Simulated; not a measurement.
## Al(111) / 1 layer Rh(111) / Al(111): resistance against film thickness

How does the resistance across the layers grow with the film in Al(111) / 1 layer Rh(111) / Al(111)?

Calculated with an electronic-structure code; plane-wave DFT, PBE, PAW files; ballistic transport by layer matching (Landauer), zero bias; PAW set soft_1.

## Step 1: Set-up

The cell holds 9 atoms: 8 Al and 1 Rh. Cell: a = 2.862 Å, b = 2.862 Å, c = 20.635 Å, α = 90.0°, β = 90.0°, γ = 120.0°. It derives from Al and Rh. Regions: lead, 8 atoms (8 Al); films, 1 atom (1 Rh). The structure is stacked along c, and the current runs across the ab planes.

## Step 2: With 1 layer

The film is laid into the lead at the lead's in-plane lattice, and the cell closes on the lead's own image. The mesh across the current, 30×30, is finer than the density's, because channels open and close sharply across the zone. Energies from -1 to 1 eV in steps of 0.036 eV cover the slope of the Fermi function at 300 K, so the program can form a conductance.

input.yaml

```yaml
crystal:
  lattice:
    - [2.862347037, 0.0, 0.0]
    - [-1.4311735185, 2.4788652485, 0.0]
    - [0.0, 0.0, 20.634880835]
  atoms:
    - { symbol: Al, position: [0.0, 0.0, 0.0566297569] }
    - { symbol: Al, position: [0.3333333333, 0.6666666667, 0.1698892706] }
    - { symbol: Al, position: [0.6666666667, 0.3333333333, 0.2831487843] }
    - { symbol: Al, position: [0.0, 0.0, 0.396408298] }
    - { symbol: Rh, position: [0.3333333333, 0.6666666667, 0.5] }
    - { symbol: Al, position: [0.6666666667, 0.3333333333, 0.603591702] }
    - { symbol: Al, position: [0.0, 0.0, 0.7168512157] }
    - { symbol: Al, position: [0.3333333333, 0.6666666667, 0.8301107294] }
    - { symbol: Al, position: [0.6666666667, 0.3333333333, 0.9433702431] }
kpoints:
  mp_grid: { grid: [15, 15, 2] }
hamiltonian:
  xc: pbe
  pseudopotentials: { kind: paw, paw: { folder: soft_1 } }
scf:
  occupations: { method: fermi_dirac, width: 0.1 }
output:
  transmission: { leads: [[0, 1]], kmesh: [30, 30], e_range: [-1.0, 1.0], de: 0.036 }
  write_potential: true
  write_density: true
  volumetric_format: npy
  elf: true
```

On the command line:

```
$ dft run input.yaml --threads 4 --pin off --max-ram 15360MiB --backend cpu --events-out ev --progress --plain --runs-dir out
```

Numbers of over 12 decimals in the logs are rounded to 6 here.

Log:

```text
Engine: dft, x86_64-unknown-linux-gnu
Pseudopotentials: kind: paw
Pseudopotential: Al, paw, valence charge 3, recommended cutoff 420 eV (normal), soft_1/Al.paw
Pseudopotential: Rh, paw, valence charge 17, recommended cutoff 420 eV (normal), soft_1/Rh.paw
Functional definition: PBE
  parameter kappa = 0.804
  parameter beta = 0.066725
  exchange = pbe_x(kappa = kappa, mu = beta*pi^2/3)
  correlation = pbe_c(beta = beta)
Crystal: 9 atoms, lattice volume = 146.412 Å³
Basis set: ecut = 420 eV, 2853 PW (Γ)
Bands: 30, of which v1, the nominal top of the filled ones, is band 21 counted from 1 (20 counted from 0)
Symmetry: 12 space group operations
Space group: P-3m1 (ITA 164), of the structure as read, at distance tolerance 5.3e-5 Å
k-points: 54 of 450
Non-local potential: Al, projectors of the file, l = 0: 2, l = 1: 2, l = 2: 1
Non-local potential: Rh, projectors of the file, l = 0: 3, l = 1: 2, l = 2: 2, l = 3: 1
PAW form: soft (Blöchl's): semilocal exchange-correlation on the pseudo side does not see the compensation charge
PAW one-centre angular grid: Al, 110 points (default); XC on 64 Gauss nodes
PAW one-centre angular grid: Rh, 590 points (default); XC on 64 Gauss nodes
Initial density: superposition of atomic densities (chi_scale 0.1, normalization cell, long waves of neutral atoms (reshape's long-wave potential 6.53 eV rms, cloud 2.63 Å wide))
Initial wavefunctions: pseudopotential atomic-orbital guess
Functional: x = pbe(κ = 0.804, μ = 0.219515), c = pbe(β = 0.066725)
SCF iter   1: F=—  HF=-10713.740283 eV  |F-HF|=—  |Δ(HF+E_count)|=         —  Δρ=1.92e-1  dr2=4.03e2  ethr=3.10e-3  ⟨swp⟩=6.8  Hψ=7944  notcnv=0  defer=5
preconditioner: auto → Kerker (q_TF=auto, 2.207 Å⁻¹)  [metal: Δε(μ)=0.041 eV  Ē_g=6.755 eV  σ=0.100 eV  W_gap=0.10  n_scr=14 (ndim 8)  ℏωp=17.6 eV  f_vac=0.000  D(μ)=4.47/eV (n_scr^D=14)]
SCF iter   2: F=—  HF=-10705.339879 eV  |F-HF|=—  |Δ(HF+E_count)|=    8.40e0  Δρ=5.83e-2  dr2=3.42e1  ethr=3.10e-3  ⟨swp⟩=3.5  Hψ=4075  notcnv=0  defer=35
SCF iter   3: F=—  HF=-10704.444615 eV  |F-HF|=—  |Δ(HF+E_count)|=   8.95e-1  Δρ=1.21e-2  dr2=8.91e-1  ethr=3.10e-3  ⟨swp⟩=2.6  Hψ=3037  notcnv=0  defer=41
SCF iter   4: F=—  HF=-10704.379326 eV  |F-HF|=—  |Δ(HF+E_count)|=   6.53e-2  Δρ=4.27e-3  dr2=2.99e-1  ethr=2.17e-3  ⟨swp⟩=1.3  Hψ=1872  notcnv=0  defer=45
SCF iter   5: F=—  HF=-10704.367255 eV  |F-HF|=—  |Δ(HF+E_count)|=   1.21e-2  Δρ=1.19e-3  dr2=1.92e-2  ethr=7.30e-4  ⟨swp⟩=1.1  Hψ=1575  notcnv=0  defer=48
SCF iter   6: F=—  HF=-10704.366339 eV  |F-HF|=—  |Δ(HF+E_count)|=   9.16e-4  Δρ=3.25e-4  dr2=1.59e-3  ethr=4.67e-5  ⟨swp⟩=1.0  Hψ=1660  notcnv=0  defer=49
SCF iter   7: F=—  HF=-10704.366301 eV  |F-HF|=—  |Δ(HF+E_count)|=   3.79e-5  Δρ=1.23e-4  dr2=2.07e-4  ethr=3.88e-6  ⟨swp⟩=1.1  Hψ=1573  notcnv=0  defer=49
SCF iter   8: F=—  HF=-10704.366293 eV  |F-HF|=—  |Δ(HF+E_count)|=   8.00e-6  Δρ=3.45e-5  dr2=1.46e-5  ethr=5.05e-7  ⟨swp⟩=1.0  Hψ=1570  notcnv=0  defer=49
SCF iter   9: F=—  HF=-10704.366293 eV  |F-HF|=—  |Δ(HF+E_count)|=   4.94e-8  Δρ=1.34e-5  dr2=1.87e-6  ethr=3.55e-8  ⟨swp⟩=1.1  Hψ=1607  notcnv=0  defer=49
SCF iter  10: F=-10704.366293 eV  HF=-10704.366293 eV  |F-HF|=2.49e-10  |Δ(HF+E_count)|=   7.12e-8  Δρ=7.34e-7  dr2=6.58e-10  ethr=2.44e-10  ⟨swp⟩=6.9  Hψ=6026  notcnv=0
SCF 1 converged in 10 iterations: F = -10704.366293 eV  dr2 = 6.58e-10
  greatest PAW one-centre occupation: 1.000 electrons in one spin orbital (limit 2), on the Rh atom at site 4 (counted from 0), in its partial waves of l = 0
transmission: 255 of 2548 steps passed
transmission: 515 of 2548 steps passed
[...]
transmission: 2548 of 2548 steps passed
SCF converged after 10 iterations
Free energy (F): -10704.366293 eV
Harris-Foulkes:  -10704.366293 eV  (|F-HF|=2.49e-10)
Internal energy: -10704.240418 eV  (E = F + TS)
E sigma→0 (E₀):  -10704.303355 eV
Entropy (-TS):   -0.125875 eV (-13.986 meV/atom)
Fermi energy:    9.174923 eV
--- Per-component energies (eV) ---
  E_band       = -186.640119
  E_kinetic    = 715.727409
  E_local      = -9580.462851  (includes V_loc(G=0)·N_el)
  E_nonlocal   = 378.178108
  E_hartree    = 4551.092665
  E_xc         = -502.617315
  E_vxc        = -485.696530  (∫ρ·V_xc dr)
  E_paw        = -7358.492096  (= ΣΔE_a)
  E_vpaw       = -316.571389  (= ΣTr[D̂ρ^β])
  E_aug_tail   = 0.000120  (compensation charges beyond the density's cutoff)
  E_ewald      = 1092.333542
  E_smearing   = -0.125875  (= −TS)
  E_closure    = 0.000000  (closes the sum)
  Σ components = -10704.366293   (vs F -10704.366293, Δ=0.00e0)
--- Band table (eV; the first three rows and the last of 54) ---
  k-point 0: bands = [... 17 lower, 7.9818, 8.3813, 8.3813, 10.5495, 11.6181, 14.6855, 15.7535, 18.9728, ... 5 higher]
  k-point 1: bands = [... 17 lower, 8.3813, 8.3813, 8.6463, 9.7220, 12.5709, 13.6374, 16.8510, 17.9283, ... 5 higher]
  k-point 2: bands = [... 17 lower, 8.0631, 8.3425, 8.3523, 10.7024, 11.6954, 14.7927, 15.8072, 17.8761, ... 5 higher]
  k-point 53: bands = [... 17 lower, 6.9689, 7.4902, 7.4902, 7.6303, 8.1461, 8.1461, 8.2112, 9.7925, ... 5 higher]
--- Transmission ---
  basis      : 61 plane waves across, 28 finite elements along
  points     : 91, standing for a mesh of 30 x 30
  filling    : by the input's occupations and mesh, since the crystals that have channels conduct as metals do. If one of these is a semiconductor, that mesh has misplaced its level
  energies   : 56 from -1.000000 to 0.980000 eV about the Fermi level, 0.036000 eV apart; the leads are filled to 0.000000 eV, and channels, transmission and decay are at 0.008000 eV
  crystal 0  : Al1, at the sites [0, 1], period 2.3371 Å, over 18.70 Å; its Hamiltonian steps by up to 9.3 meV
    offset         : up to 0.0000 Å between an atom of the period and one for which it stands
    filled         : 10.2 meV over the level at which it is neutral
    channels       : 1.354444e0 a spin
    conductance    : 1.4748e15 S/m² at 300 K; may be off by some 0.0 % by where its bands' edges are placed, 3.7 % from the k-mesh, 0.2 % from the distance to neutral
    slowest decay  : 0.0147 /Å at (0.3333, 0.3000)
  junction   : crystal 0 to crystal 0, 0.70 to 19.00 Å
    transmission   : 8.316957e-1 a spin
    conductance    : 9.1033e14 S/m² at 300 K (9.6110e14 on every other point, 9.0953e14 on every other energy)
    error estimate : 0.1 % from the energy spacing and 0.0 % from band edges of the leads and from resonances (wavevectors taken as independent; lower de), 4.5 % from the k-mesh, 2.2 % from the steps of its leads' Hamiltonians or their offsets (lay more layers), 0.3 % from the distance to neutral
    resistance     : 4.2045e-4 Ω µm² beyond half of each lead's own
```

It took 47 s on 4 threads of Intel Xeon Platinum 8488C (Sapphire Rapids), shared host; peak memory 0.59 GiB.

Reading the cycles: dr2 is the Hartree energy of the density residual (eV), the measure of convergence; HF is the Harris–Foulkes estimate of the energy, which meets the free energy F at convergence.

This step gave:

```yaml
free_energy: -10704.3663 eV
energy_at_zero_smearing: -10704.3034 eV
fermi_energy: 9.175 eV
cell_area: 7.095 Å²
step_of_the_lead_s_potential: 9.3 meV
ballistic_conductance_of_the_lead: 1.47e15 S/m²
estimated_errors_of_the_lead_s_conductance: 0, 3.7, 0.2 % (band edges, k-mesh, distance from neutral)
lead_conductance_per_cell: 1.351 G₀
conductance_of_the_junction: 9.10e14 S/m²
junction_conductance_per_cell: 0.8336 G₀
estimated_errors_of_the_junction_s_conductance: 0.1, 0, 4.5, 2.2, 0.3 % (energy step, band edges, k-mesh, leads' steps, distance from neutral)
area_resistance_that_the_stack_adds_contact_term_taken_off_spin_by_spin: 0.4204 fΩ m²
```

Per spin. Transmission, zone mean against energy, zero at the Fermi level:

```
energy (eV)  transmission, zone mean
     -1.000                    0.972
     -0.964                    0.984
     -0.892                     1.00
     -0.856                     1.01
     -0.820                     1.01
     -0.784                    0.985
     -0.748                    0.989
     -0.676                    0.983
     -0.640                    0.976
     -0.568                    0.948
     -0.532                    0.930
     -0.460                    0.890
     -0.424                    0.891
     -0.352                    0.887
     -0.316                    0.873
     -0.244                    0.850
     -0.208                    0.826
     -0.136                    0.795
     -0.100                    0.812
     -0.028                    0.823
      0.008                    0.832
      0.080                    0.858
      0.116                    0.851
      0.188                    0.848
      0.224                    0.866
      0.296                    0.890
      0.332                    0.897
      0.404                    0.884
      0.440                    0.898
      0.512                    0.931
      0.548                    0.952
      0.620                    0.967
      0.656                    0.967
      0.728                    0.954
      0.764                    0.951
      0.836                    0.957
      0.872                    0.962
      0.908                    0.977
      0.944                    0.965
      0.980                    0.953
```

Per spin. The open channels, zone mean, lead by energy, zero at the Fermi level:

energy (eV), open channels, zone mean, lead and a bar from the least value:
```
   -1.000       1.24 
   -0.964       1.25 #
   -0.892       1.27 ###
   -0.856       1.28 ####
   -0.784       1.25 #
   -0.748       1.25 #
   -0.676       1.28 ####
   -0.640       1.28 ####
   -0.568       1.28 ####
   -0.532       1.27 ##
   -0.460       1.27 ##
   -0.424       1.24 
   -0.352       1.24 
   -0.316       1.27 ###
   -0.244       1.30 ######
   -0.208       1.29 ####
   -0.136       1.27 ###
   -0.100       1.33 ########
   -0.028       1.34 #########
    0.008       1.35 ##########
    0.080       1.37 ############
    0.116       1.39 #############
    0.188       1.43 ##################
    0.224       1.44 ##################
    0.296       1.44 ##################
    0.332       1.46 ####################
    0.404       1.43 #################
    0.440       1.47 #####################
    0.512       1.47 #####################
    0.548       1.48 ######################
    0.620       1.49 #######################
    0.656       1.51 ########################
    0.728       1.49 #######################
    0.764       1.48 ######################
    0.836       1.51 ########################
    0.872       1.51 ########################
    0.944       1.55 ############################
    0.980       1.57 ##############################
```

Transmission over k1 and k2. At 0.0080 eV from the Fermi level.

Ten even steps from '0' (0.00) to '9' (1.62), each cell a mean:
```
884546656566454877555555565556
545668453336476556555553235555
245656433334365566425540001455
466654455555554557563662000065
665445555555555555265655300055
665235555555555555542566554465
565235555555555555554245645555
166435555544444455555535652555
446435555544333344555553374455
745754555544322233455555476558
985654555554322223345555555659
884566455554433222344555545754
566548345555443333344555554564
255526554555554444444555553566
455553653355555554445555553256
656556655424555555555555553256
655111456555355555555555553555
555000036646465555555555545566
155300005543476555444443555764
455541115555455668363235386655
765556556555566755566555664546
986423666632469976423665631459
```
Columns: k1 (b1) from -0.5 to 0.467; rows upwards: k2 (b2) from -0.5 to 0.467.

Open channels over k1 and k2. At 0.0080 eV from the Fermi level.

Ten even steps from '0' (0.00) to '9' (2.00), each cell a mean:
```
998699955589969899999996999999
977999745557799797999997479999
589999444444459998969994005999
699884444444444488896996000399
666554444444444444466666633396
555544444444444444444444999999
764444444444444444444444979999
498444444444444444444444986999
989644444444444444444444599899
979974444444444444444444499799
996995444444444444444444469969
999899545555555555544444558998
999799444444444444444444444797
599969845544545444444444444499
699996944444444444444444444448
699999944444444444444444444444
569444855555444444444444444455
799100079979666444444444446699
499830049986999884444444489999
999995159999969899554444599986
999999979999999797997444999779
999966946966999998966844966899
```
Columns: k1 (b1) from -0.5 to 0.467; rows upwards: k2 (b2) from -0.5 to 0.467.

Electrostatic potential energy in the ca plane at fractional y = 0.667, with atoms of Al and Rh within 0.2 Å of it. With pseudopotentials it is smooth inside the atoms' cores, unlike the true potential.

Values in eV, 5 rows by 16 columns, each cell a mean:
```
 -1   9   7   9  -2   3   2  -1  10   9   7  -4   7  -2   3   9
  3   7   0   8   2   6   5   3   5  -4   7   1   8   2   5   5
  9   1   1   3   9  10  10   9 -15 -41   3   9  11   9   9  -1
 10   0   7   2  10  10  10  10 -19 -43   2  10  11  10   9   0
  5   5  -4   6   5   7   7   5  -1 -19   7   4   9   5   7   1
```
Columns run along c (16.0 Å, from fractional 0.06 to 0.84 of the cell; values clipped at the 3rd and 97th percentile), rows up along a (2.9 Å). Atoms in or near the plane, at fractional coordinates: Al at (0.17, 0.33), Rh at (0.50, 0.33), Al at (0.83, 0.33).

Valence density in the ca plane at fractional y = 0.667, with atoms of Al and Rh within 0.2 Å of it. It is the smooth field of the valence electrons, not physical close to the nuclei.

Ten steps, logarithmic in the rise over the least value, from '0' (0 e/Å³) to '9' (13 e/Å³), each cell a mean:
```
11111111111111111111111122211111111111111111
11111111111111111111111122211111111111111111
11111111111111111111112244432111111111111111
11111101111111111111112478752111111111111111
11111000111111100011113699963211100011111110
11111000111111100011113699973211100011111110
11111100111111110111112578852111111111111111
11111111111111111111112345432111111111111111
```
Columns run along c (16.0 Å, from fractional 0.06 to 0.84 of the cell), rows up along a (2.9 Å). Atoms in or near the plane, at fractional coordinates: Al at (0.17, 0.33), Rh at (0.50, 0.33), Al at (0.83, 0.33).

ELF in the ca plane at fractional y = 0.667, with atoms of Al and Rh within 0.2 Å of it. It is the smooth field of the valence electrons, not physical close to the nuclei.

Values, 5 rows by 16 columns, each cell a mean:
```
0.51 0.49 0.60 0.48 0.51 0.62 0.59 0.44 0.32 0.25 0.40 0.46 0.63 0.57 0.50 0.52
0.58 0.53 0.56 0.53 0.58 0.55 0.55 0.52 0.31 0.30 0.39 0.54 0.54 0.57 0.56 0.54
0.59 0.51 0.13 0.56 0.60 0.36 0.41 0.53 0.41 0.64 0.36 0.56 0.32 0.47 0.61 0.37
0.58 0.49 0.18 0.55 0.58 0.31 0.37 0.51 0.43 0.68 0.35 0.54 0.27 0.44 0.61 0.33
0.60 0.55 0.42 0.55 0.61 0.49 0.51 0.55 0.33 0.42 0.38 0.57 0.46 0.56 0.59 0.51
```
Columns run along c (16.0 Å, from fractional 0.06 to 0.84 of the cell), rows up along a (2.9 Å). Atoms in or near the plane, at fractional coordinates: Al at (0.17, 0.33), Rh at (0.50, 0.33), Al at (0.83, 0.33).

The lead's potential steps by 9.3 meV from period to period, small in itself. The program estimates the junction's conductance to 4.5 % from the k-mesh, 0.3 % from the leads' distance from neutral and 2.2 % from their steps.

By hand: 1/G − 1/G_lead = 1/0.9103 − 1/1.475 = 0.420 fΩ m² with G in 10¹⁵ S/m².

## Step 3: With 3 layers, k-mesh 15×15×1, film layers 3

The stack now holds 3 film layers; the k-mesh follows the cell, and the energies span -0.27 to 0.27 eV.

System of this step: Al(111) / 3 layers Rh(111) / Al(111). The cell holds 12 atoms: 9 Al and 3 Rh. Its edges and angles: a = 2.862 Å, b = 2.862 Å, c = 26.848 Å, α = 90.0°, β = 90.0°, γ = 120.0°. It derives from Al and Rh. Regions: lead, 9 atoms (9 Al); films, 3 atoms (3 Rh). The structure is stacked along c, and the current runs across the ab planes.

input.yaml

```yaml
crystal:
  lattice:
    - [2.862347037, 0.0, 0.0]
    - [-1.4311735185, 2.4788652485, 0.0]
    - [0.0, 0.0, 26.8481939674]
  atoms:
    - { symbol: Al, position: [0.0, 0.0, 0.043524279] }
    - { symbol: Al, position: [0.3333333333, 0.6666666667, 0.130572837] }
    - { symbol: Al, position: [0.6666666667, 0.3333333333, 0.2176213949] }
    - { symbol: Al, position: [0.0, 0.0, 0.3046699529] }
    - { symbol: Rh, position: [0.3333333333, 0.6666666667, 0.3842880616] }
    - { symbol: Rh, position: [0.6666666667, 0.3333333333, 0.456475721] }
    - { symbol: Rh, position: [0.0, 0.0, 0.5286633804] }
    - { symbol: Al, position: [0.3333333333, 0.6666666667, 0.6082814891] }
    - { symbol: Al, position: [0.6666666667, 0.3333333333, 0.6953300471] }
    - { symbol: Al, position: [0.0, 0.0, 0.7823786051] }
    - { symbol: Al, position: [0.3333333333, 0.6666666667, 0.869427163] }
    - { symbol: Al, position: [0.6666666667, 0.3333333333, 0.956475721] }
kpoints:
  mp_grid: { grid: [15, 15, 1] }
hamiltonian:
  xc: pbe
  pseudopotentials: { kind: paw, paw: { folder: soft_1 } }
scf:
  occupations: { method: fermi_dirac, width: 0.1 }
output:
  transmission:
    leads: [[0, 1]]
    kmesh: [30, 30]
    e_range: [-0.27, 0.27]
    de: 0.036
  write_potential: true
  write_density: true
  volumetric_format: npy
```

Log:

```text
[...]
Crystal: 12 atoms, lattice volume = 190.498 Å³
Basis set: ecut = 420 eV, 3737 PW (Γ)
Bands: 51, of which v1, the nominal top of the filled ones, is band 39 counted from 1 (38 counted from 0)
Symmetry: 12 space group operations
[...]
k-points: 27 of 225
[...]
--- Transmission ---
  basis      : 61 plane waves across, 37 finite elements along
  points     : 91, standing for a mesh of 30 x 30
[...]
filled         : 8.1 meV over the level at which it is neutral
    channels       : 1.354444e0 a spin
[...]
slowest decay  : 0.0648 /Å at (0.3000, 0.3000)
  junction   : crystal 0 to crystal 0, -0.70 to 23.81 Å
    transmission   : 5.977490e-1 a spin
[...]
resistance     : 8.4388e-4 Ω µm² beyond half of each lead's own
[key lines of the parts left out:]
SCF converged after 11 iterations
Free energy (F): -24046.999371 eV
Fermi energy:    10.983524 eV
```

Run time: 28 s. Hardware: 4 threads; peak memory 0.68 GiB.

This step gave:

```yaml
free_energy: -24046.9994 eV
energy_at_zero_smearing: -24046.8724 eV
fermi_energy: 10.98 eV
step_of_the_lead_s_potential: 2.6 meV
estimated_errors_of_the_lead_s_conductance: 0, 3.7, 0.1 % (band edges, k-mesh, distance from neutral)
lead_conductance_per_cell: 1.350 G₀
conductance_of_the_junction: 6.57e14 S/m²
junction_conductance_per_cell: 0.6015 G₀
estimated_errors_of_the_junction_s_conductance: 0.2, 0, 5, 1.8, 0.3 % (energy step, band edges, k-mesh, leads' steps, distance from neutral)
area_resistance_that_the_stack_adds_contact_term_taken_off_spin_by_spin: 0.8439 fΩ m²
```

Per spin. Transmission, zone mean against energy, zero at the Fermi level:

```
energy (eV)  transmission, zone mean
     -0.270                    0.596
     -0.234                    0.574
     -0.198                    0.562
     -0.162                    0.576
     -0.126                    0.589
     -0.090                    0.586
     -0.054                    0.598
     -0.018                    0.593
      0.018                    0.598
      0.054                    0.616
      0.090                    0.651
      0.126                    0.662
      0.162                    0.697
      0.198                    0.728
      0.234                    0.743
      0.270                    0.747
```

The conductance of the junction is 6.6e14 S/m², 28 % under the 9.1e14 S/m² of the last finished run.

[end of part 1 of 2]

[Logs are printed without paths, hosts, clocks, repeated set-up lines and the standing remarks that a program may print on its own settings, such as how far it seeks lower states.]

[Hosts, paths, dates, database ids (printed as entryN), source tags and the programs' standing remarks are cut or masked in the printed files.]
